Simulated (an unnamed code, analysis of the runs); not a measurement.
# Scatterers in a linear Na chain, part 5 of 5

Aim: how strongly do single defects scatter electrons in this chain?

unnamed code; DFT PBEsol, plane waves, PAW; relaxation of a chain's period (the session's first sound run).

So far, transmission at the energy nearest the Fermi level, one spin: step 5 (the open system, k-mesh 1×1×4, defect one Na replaced by Ga) 0.785; step 7 (transmission between the leads, k-mesh 1×1×3, defect one atom moved sideways …) 1.000.

## Step 10: The open system, k-mesh 1×1×3, defect one Na replaced by Sr

This step: DFT PBEsol, plane waves, PAW; transmission of a junction in a chain (unnamed code).

The transmission is computed for this geometry in the same way.

input.yaml reads:

```yaml
crystal:
  lattice:
    - [7.5, 0.0, 0.0]
    - [0.0, 7.5, 0.0]
    - [0.0, 0.0, 40.9612061477]
  atoms:
    - { symbol: Na, position: [0.5, 0.5, 0.0] }
    - { symbol: Na, position: [0.5, 0.5, 0.082271353] }
    - { symbol: Na, position: [0.5, 0.5, 0.164542706] }
    - { symbol: Na, position: [0.5, 0.5, 0.246814059] }
    - { symbol: Na, position: [0.5, 0.5, 0.3271443483] }
    - { symbol: Na, position: [0.5, 0.5, 0.4077731568] }
    - { symbol: Sr, position: [0.5, 0.5, 0.5] }
    - { symbol: Na, position: [0.5, 0.5, 0.5922268432] }
    - { symbol: Na, position: [0.5, 0.5, 0.6728556517] }
    - { symbol: Na, position: [0.5, 0.5, 0.753185941] }
    - { symbol: Na, position: [0.5, 0.5, 0.835457294] }
    - { symbol: Na, position: [0.5, 0.5, 0.917728647] }
kpoints:
  mp_grid: { grid: [1, 1, 3] }
scf:
  occupations: { method: fermi_dirac, width: 0.05 }
hamiltonian:
  xc: pbesol
output:
  transmission:
    e_range: [-2, 2]
    de: 0.035
    kmesh: [1, 1]
    reduced_basis: true
    leads: [[11, 0]]
  dos: { projected: true, e_range: [-4, 3] }
  write_potential: true
  write_density: true
  volumetric_format: npy
```

Launch:

```console
dft run input.yaml --threads 4 --pin off --max-ram 8192MiB --backend cpu --events-out ev --progress --plain --runs-dir out
```

Numbers of over 12 decimals in the logs are rounded to 6 here.

The log of the run:

```text
[...]
Crystal: 12 atoms, lattice volume = 2304.068 Å³
Basis set: ecut = 420 eV, 45041 PW (Γ)
Bands: 67, of which v1, the nominal top of the filled ones, is band 55 counted from 1 (54 counted from 0)
Symmetry: 16 space group operations
[...]
k-points: 2 of 3
[...]
SCF iter   1: F=—  HF=-19719.724948 eV  |F-HF|=—  |Δ(HF+E_count)|=         —  Δρ=1.52e-3  dr2=3.50e-1  ethr=1.77e-3  ⟨swp⟩=26.5  Hψ=846  notcnv=0
[...]
SCF iter   8: F=-19719.773036 eV  HF=-19719.773036 eV  |F-HF|=7.02e-9  |Δ(HF+E_count)|=   9.34e-7  Δρ=7.15e-7  dr2=3.23e-8  ethr=9.17e-11  ⟨swp⟩=8.0  Hψ=415  notcnv=0
SCF 1 converged in 8 iterations: F = -19719.773036 eV  dr2 = 3.23e-8
[...]
transmission: 52 of 312 steps passed
transmission: 104 of 312 steps passed
[...]
transmission: 312 of 312 steps passed
[...]
SCF converged after 8 iterations
Free energy (F): -19719.773036 eV
[...]
Internal energy: -19719.713091 eV  (E = F + TS)
E sigma→0 (E₀):  -19719.743063 eV
Entropy (-TS):   -0.059946 eV (-4.995 meV/atom)
Fermi energy:    -2.024651 eV
[...]
--- Band table (eV) ---
  k-point 0: bands = [... 51 lower, -2.6228, -2.5765, -2.1752, -2.1548, -1.6058, -1.5472, -1.1665, -0.9616, ... 8 higher]
  k-point 1: bands = [... 51 lower, -2.6998, -2.4759, -2.3280, -1.9828, -1.7844, -1.3911, -1.1782, -0.9616, ... 8 higher]
--- Transmission ---
  basis      : 497 plane waves across, 52 finite elements along
  points     : 1, standing for a mesh of 1 x 1
[...]
filled         : 4.6 meV over the level at which it is neutral
    channels       : 1.000000e0 a spin
[...]
junction   : crystal 0 to crystal 0, 1.68 to 39.28 Å
    transmission   : 9.899152e-1 a spin
[...]
conductance    : 1.3629e14 S/m² at 300 K (1.3629e14 on every other energy)
[...]
resistance     : 7.7427e-5 Ω µm² beyond half of each lead's own
```

Run time: 20 s. Hardware: 4 threads of Intel Xeon Gold 6455B (Sapphire Rapids), shared host; peak memory 2.1 GiB.

This step gave:

```
energy at zero smearing                                      : -19719.7431 eV
transmission at the energy nearest the Fermi level, one spin : 0.9899
step of the lead's Hamiltonian                               : 0.7 meV
conductance of the junction                                  : 0.9894 G₀
```

The transmission, one spin by energy, zero at the Fermi level:

| energy (eV) | transmission, one spin |
| --- | --- |
| -2.00 | 0 |
| -1.90 | 0 |
| -1.79 | 0 |
| -1.69 | 0 |
| -1.58 | 0 |
| -1.48 | 0 |
| -1.37 | 0 |
| -1.23 | 0 |
| -1.12 | 0 |
| -1.02 | 0 |
| -0.92 | 0 |
| -0.81 | 0.792 |
| -0.70 | 0.774 |
| -0.60 | 0.817 |
| -0.49 | 0.875 |
| -0.39 | 0.927 |
| -0.28 | 0.963 |
| -0.18 | 0.981 |
| -0.07 | 0.989 |
| -0.01 | 0.990 |
| 0.07 | 0.989 |
| 0.17 | 0.984 |
| 0.28 | 0.971 |
| 0.38 | 0.945 |
| 0.48 | 0.890 |
| 0.59 | 0.766 |
| 0.69 | 0.497 |
| 0.80 | 0.116 |
| 0.91 | 0.0118 |
| 1.01 | 0.166 |
| 1.11 | 0.314 |
| 1.22 | 0.406 |
| 1.36 | 0.471 |
| 1.47 | 0.493 |
| 1.57 | 0.502 |
| 1.60 | 0.502 |
| 1.68 | 0.498 |
| 1.78 | 0.477 |
| 1.89 | 0.429 |
| 1.99 | 0.321 |

Table of open channels of the lead, one spin by energy, zero at the Fermi level:

| energy (eV) | open channels of the lead, one spin |
| --- | --- |
| -0.915 | 0 |
| -0.810 | 1 |
| -0.705 | 1 |
| -0.600 | 1 |
| -0.495 | 1 |
| -0.390 | 1 |
| -0.285 | 1 |
| -0.215 | 1 |
| -0.110 | 1 |
| -0.005 | 1 |
| 0.100 | 1 |
| 0.205 | 1 |
| 0.310 | 1 |
| 0.415 | 1 |
| 0.485 | 1 |
| 0.590 | 1 |
| 0.695 | 1 |
| 0.800 | 1 |
| 0.905 | 1 |
| 1.010 | 1 |
| 1.115 | 1 |
| 1.185 | 1 |
| 1.290 | 1 |
| 1.395 | 1 |
| 1.500 | 1 |
| 1.605 | 1 |
| 1.710 | 1 |
| 1.815 | 1 |
| 1.885 | 1 |

Projected DOS an atom over height of the atomic layer and energy from the Fermi level. Layers: Na Na Na Na Na Na Sr Na Na Na Na Na (hydrogen named only where alone); broadened by a Gaussian of 0.15 eV, since few k-points sample the long cell.

Ten even steps from '0' (0.00 states/eV) to '9' (2.76 states/eV), each cell a mean:
```
111000000011
011200000211
110120002101
111121112111
111112121111
111212121211
222223132222
223223032232
444453035444
333432023433
000000000000
000001810000
000002920000
000000100000
000000000000
000000000000
000000000000
000000000000
000000000000
000000000000
000000000000
000000000000
```
Columns: height of the atomic layer (Å) from 0 to 37.6 (not evenly spaced); rows upwards: energy from the Fermi level (eV) from -3.98 to 1.47.

The conductance is 0.989 G₀, with 1 channel a spin open in the lead. The lead's Hamiltonian steps by 0.7 meV, which the program lets pass, though it counts in the error estimate.

## Step 11: Landauer integrals

This step: Landauer integrals over the computed T(E), interpolated linearly between its energies (analysis of the runs above).

This step gave:

| Item | Value |
| --- | --- |
| conductance at 300 K, interpolated from T(E) | 0.9894 G₀ |
| thermopower at 300 K | -0.01667 μV/K |
| Lorenz number over L0 | 0.9977 |

T(E) held rigid; rough near sharp steps of T(E). Conductance at 300 K against shift of the leads' level:

shift of the leads' level (eV), log10 conductance at 300 K (G₀) and a bar from the least value:
```
    -0.95       -2.1 
    -0.85       -0.6 #####################
    -0.70       -0.1 #############################
    -0.60       -0.1 #############################
    -0.45        0.0 #############################
    -0.35        0.0 ##############################
    -0.20        0.0 ##############################
    -0.10        0.0 ##############################
     0.05        0.0 ##############################
     0.15        0.0 ##############################
     0.30        0.0 ##############################
     0.40        0.0 ##############################
     0.55       -0.1 #############################
     0.65       -0.2 ###########################
     0.80       -0.8 ##################
     0.90       -1.4 ##########
     1.05       -0.6 #####################
     1.15       -0.5 ########################
     1.30       -0.4 #########################
     1.40       -0.3 ##########################
     1.55       -0.3 ##########################
     1.65       -0.3 ##########################
```

T(E) held rigid; rough near sharp steps of T(E). Thermopower at 300 K against shift of the leads' level:

| shift of the leads' level (eV) | thermopower at 300 K (μV/K) |
| --- | --- |
| -0.95 | -481 |
| -0.90 | -318 |
| -0.80 | -65.0 |
| -0.75 | -17.9 |
| -0.65 | -4.20 |
| -0.60 | -4.47 |
| -0.55 | -4.64 |
| -0.45 | -4.02 |
| -0.40 | -3.42 |
| -0.30 | -2.12 |
| -0.25 | -1.55 |
| -0.20 | -1.08 |
| -0.10 | -0.417 |
| -0.05 | -0.197 |
| 0.05 | 0.150 |
| 0.10 | 0.325 |
| 0.15 | 0.532 |
| 0.25 | 1.16 |
| 0.30 | 1.66 |
| 0.40 | 3.49 |
| 0.45 | 5.21 |
| 0.55 | 12.4 |
| 0.60 | 19.6 |
| 0.65 | 31.3 |
| 0.75 | 78.5 |
| 0.80 | 121 |
| 0.90 | -49.4 |
| 0.95 | -103 |
| 1.00 | -70.4 |
| 1.10 | -30.3 |
| 1.15 | -20.6 |
| 1.25 | -10.2 |
| 1.30 | -7.32 |
| 1.35 | -5.26 |
| 1.45 | -2.53 |
| 1.50 | -1.54 |
| 1.60 | 0.227 |
| 1.65 | 1.18 |

The two levels move by half the bias each and T(E) is held rigid. Current from the zero-bias T(E) against bias:

| bias (V) | current from the zero-bias T(E) (μA) |
| --- | --- |
| 0.000 | 0 |
| 0.100 | 7.66 |
| 0.200 | 15.3 |
| 0.300 | 23.0 |
| 0.400 | 30.6 |
| 0.500 | 38.1 |
| 0.600 | 45.6 |
| 0.700 | 53.0 |
| 0.800 | 60.3 |
| 0.900 | 67.4 |
| 1.000 | 74.2 |
| 1.100 | 80.8 |
| 1.200 | 87.0 |
| 1.300 | 92.8 |
| 1.400 | 97.9 |
| 1.500 | 102 |
| 1.600 | 106 |
| 1.700 | 108 |
| 1.800 | 108 |
| 1.900 | 109 |
| 2.000 | 109 |

The thermopower is -0.0167 μV/K. The Lorenz ratio is 1.00, where the Wiedemann-Franz law gives 1. Moving the level by up to 0.1 eV either way gives -0.42 to 0.32 μV/K.

## Step 12: A repeat with changed settings

This step: DFT PBEsol, plane waves, PAW; transmission of a junction in a chain; changed: output.transmission.temperature = 900.0, output.transmission.reduced_basis = false (unnamed code).

System of this step: linear Na chain, one Na replaced by Ga. The cell holds 12 atoms: 11 Na and 1 Ga. Its edges and angles: a = 7.500 Å, b = 7.500 Å, c = 39.647 Å, α = 90.0°, β = 90.0°, γ = 90.0°. Regions: held atoms, 7 atoms (7 Na); free atoms, 5 atoms (4 Na and 1 Ga). Vacuum lies along a and b. The structure's axis is c.

The atoms of the transmission run (one Na replaced by Ga) are kept and the input is varied, to see whether the result depends on it. The ELF is not written this time.

input.yaml reads:

```yaml
crystal:
  lattice:
    - [7.5, 0.0, 0.0]
    - [0.0, 7.5, 0.0]
    - [0.0, 0.0, 39.6472061477]
  atoms:
    - { symbol: Na, position: [0.5, 0.5, 0.0] }
    - { symbol: Na, position: [0.5, 0.5, 0.084998016] }
    - { symbol: Na, position: [0.5, 0.5, 0.169996031] }
    - { symbol: Na, position: [0.5, 0.5, 0.254994047] }
    - { symbol: Na, position: [0.5, 0.5, 0.338398595] }
    - { symbol: Na, position: [0.5, 0.5, 0.4228819912] }
    - { symbol: Ga, position: [0.5, 0.5, 0.5] }
    - { symbol: Na, position: [0.5, 0.5, 0.5771180088] }
    - { symbol: Na, position: [0.5, 0.5, 0.661601405] }
    - { symbol: Na, position: [0.5, 0.5, 0.745005953] }
    - { symbol: Na, position: [0.5, 0.5, 0.830003969] }
    - { symbol: Na, position: [0.5, 0.5, 0.915001984] }
kpoints:
  mp_grid: { grid: [1, 1, 4] }
scf:
  occupations: { method: fermi_dirac, width: 0.05 }
hamiltonian:
  xc: pbesol
output:
  transmission:
    e_range: [-2, 2]
    de: 0.035
    kmesh: [1, 1]
    reduced_basis: false
    leads: [[11, 0]]
    temperature: 900.0
  dos: { projected: true, e_range: [-4, 3] }
  write_potential: true
  write_density: true
  volumetric_format: npy
```

The log of the run:

```text
[...]
Crystal: 12 atoms, lattice volume = 2230.155 Å³
Basis set: ecut = 420 eV, 43541 PW (Γ)
Bands: 68, of which v1, the nominal top of the filled ones, is band 56 counted from 1 (55 counted from 0)
Symmetry: 16 space group operations
[...]
k-points: 3 of 4
[...]
SCF iter   1: F=—  HF=-19969.885549 eV  |F-HF|=—  |Δ(HF+E_count)|=         —  Δρ=1.79e-3  dr2=1.59e0  ethr=1.77e-3  ⟨swp⟩=11.3  Hψ=915  notcnv=0  defer=2
[...]
SCF iter  11: F=-19969.812872 eV  HF=-19969.812872 eV  |F-HF|=5.46e-8  |Δ(HF+E_count)|=   2.24e-8  Δρ=4.25e-7  dr2=6.13e-8  ethr=8.93e-11  ⟨swp⟩=20.3  Hψ=695  notcnv=0
SCF 1 converged in 11 iterations: F = -19969.812872 eV  dr2 = 6.13e-8
[...]
transmission: 13 of 58 steps passed
transmission: 21 of 58 steps passed
[...]
transmission: 58 of 58 steps passed
[...]
SCF converged after 11 iterations
Free energy (F): -19969.812872 eV
[...]
Internal energy: -19969.726006 eV  (E = F + TS)
E sigma→0 (E₀):  -19969.769439 eV
Entropy (-TS):   -0.086866 eV (-7.239 meV/atom)
Fermi energy:    -2.073755 eV
[...]
--- Band table (eV) ---
  k-point 0: bands = [... 52 lower, -2.7583, -2.7045, -2.3678, -2.2842, -1.9150, -1.9150, -1.7899, -1.6621, ... 8 higher]
  k-point 1: bands = [... 52 lower, -2.7985, -2.6508, -2.4471, -2.1935, -1.9150, -1.9150, -1.8963, -1.5485, ... 8 higher]
  k-point 2: bands = [... 52 lower, -2.8299, -2.5906, -2.5194, -2.0958, -2.0034, -1.9150, -1.9150, -1.4342, ... 8 higher]
--- Transmission ---
  basis      : 497 plane waves across, 58 finite elements along
  points     : 1, standing for a mesh of 1 x 1
[...]
filled         : 11.1 meV under the level at which it is neutral
    channels       : 1.000000e0 a spin
[...]
junction   : crystal 0 to crystal 0, 1.68 to 37.96 Å
    transmission   : 7.848750e-1 a spin
    conductance    : 1.0619e14 S/m² at 900 K (1.0619e14 on every other energy)
[...]
resistance     : 2.1569e-3 Ω µm² beyond half of each lead's own
```

Run time: 2.1 min. Hardware: 4 threads; peak memory 3.4 GiB.

Numbers from this step:

| Quantity | Value |
| --- | --- |
| energy at zero smearing | -19969.7694 eV |
| transmission at the energy nearest the Fermi level, one spin | 0.7849 |
| step of the lead's Hamiltonian | 51.3 meV |
| conductance of the junction | 0.7709 G₀ |

Transmission, one spin against energy, zero at the Fermi level:

| energy (eV) | transmission, one spin |
| --- | --- |
| -2.00 | 0 |
| -1.90 | 0 |
| -1.79 | 0 |
| -1.69 | 0 |
| -1.58 | 0 |
| -1.48 | 0 |
| -1.37 | 0 |
| -1.23 | 0 |
| -1.12 | 0 |
| -1.02 | 0 |
| -0.92 | 0 |
| -0.81 | 0.469 |
| -0.70 | 0.665 |
| -0.60 | 0.733 |
| -0.49 | 0.730 |
| -0.39 | 0.726 |
| -0.28 | 0.746 |
| -0.18 | 0.774 |
| -0.07 | 0.788 |
| -0.01 | 0.785 |
| 0.07 | 0.773 |
| 0.17 | 0.747 |
| 0.28 | 0.718 |
| 0.38 | 0.696 |
| 0.48 | 0.681 |
| 0.59 | 0.670 |
| 0.69 | 0.662 |
| 0.80 | 0.652 |
| 0.91 | 0.641 |
| 1.01 | 0.629 |
| 1.11 | 0.617 |
| 1.22 | 0.607 |
| 1.36 | 0.596 |
| 1.47 | 0.588 |
| 1.57 | 0.578 |
| 1.68 | 0.563 |
| 1.78 | 0.538 |
| 1.89 | 0.495 |
| 1.99 | 0.406 |

Table of open channels of the lead, one spin by energy, zero at the Fermi level:

energy (eV), open channels of the lead, one spin and a bar:
```
   -0.915       0.00 
   -0.810       1.00 ##############################
   -0.705       1.00 ##############################
   -0.600       1.00 ##############################
   -0.495       1.00 ##############################
   -0.390       1.00 ##############################
   -0.285       1.00 ##############################
   -0.215       1.00 ##############################
   -0.110       1.00 ##############################
   -0.005       1.00 ##############################
    0.100       1.00 ##############################
    0.205       1.00 ##############################
    0.310       1.00 ##############################
    0.415       1.00 ##############################
    0.485       1.00 ##############################
    0.590       1.00 ##############################
    0.695       1.00 ##############################
    0.800       1.00 ##############################
    0.905       1.00 ##############################
    1.010       1.00 ##############################
    1.115       1.00 ##############################
    1.185       1.00 ##############################
    1.290       1.00 ##############################
    1.395       1.00 ##############################
    1.500       1.00 ##############################
    1.605       1.00 ##############################
    1.710       1.00 ##############################
    1.815       1.00 ##############################
    1.885       1.00 ##############################
```

It took 2.1 min against 17 s for the run it varies, and the conductance is 0.771 G₀ against 0.782 G₀.

Side by side:

| quantity | this run | the run it varies | difference |
| --- | --- | --- | --- |
| transmission at the energy nearest the Fermi level, one spin | 0.78488 | 0.78487 | 1.9e-8 |
| conductance of the junction (G₀) | 0.77092 | 0.78247 | -0.0115 |

## Step 13: Results

| Item | Value |
| --- | --- |
| conductance of the perfect wire | 1.000 G₀ |
| conductance, one Na replaced by Ga | 0.782 G₀ |
| thermopower, one Na replaced by Ga | 0.990 μV/K |
| conductance, one atom moved sideways, not relaxed | 1.000 G₀ |
| thermopower, one atom moved sideways, not relaxed | 0.0314 μV/K |
| conductance, one Na replaced by Sr | 0.989 G₀ |
| thermopower, one Na replaced by Sr | -0.0167 μV/K |

In words: The lowest conductance comes with one Na replaced by Ga (0.782 G₀) and the highest with one atom moved sideways, not relaxed (1.000 G₀). With one Na replaced by Ga, 78 % of the conductance of that run's own lead (1.000 G₀) is left. With one atom moved sideways, not relaxed, 100 % of the conductance of that run's own lead (1.000 G₀) is left, so it scatters little at the Fermi level. With one Na replaced by Sr, 99 % of the conductance of that run's own lead (1.000 G₀) is left, so it scatters little at the Fermi level. Transport is coherent and elastic here: the atoms are frozen, so scattering by vibrations plays no part. In 2 runs the program finds the step of the lead's Hamiltonian too large, so longer leads may change the transmission. A cell with an odd number of electrons ran without spin; a level of the scatterer near the Fermi level could split if spin were allowed. The lead's cell of one atom keeps the chain straight and evenly spaced; a zigzag or dimerised form may lie lower.

[Logs are printed without paths, hosts, clocks, repeated set-up lines and the standing remarks that a program may print on its own settings, such as how far it seeks lower states.]

[Hosts, paths, dates, database ids (printed as entryN), source tags and the programs' standing remarks are cut or masked in the printed files.]
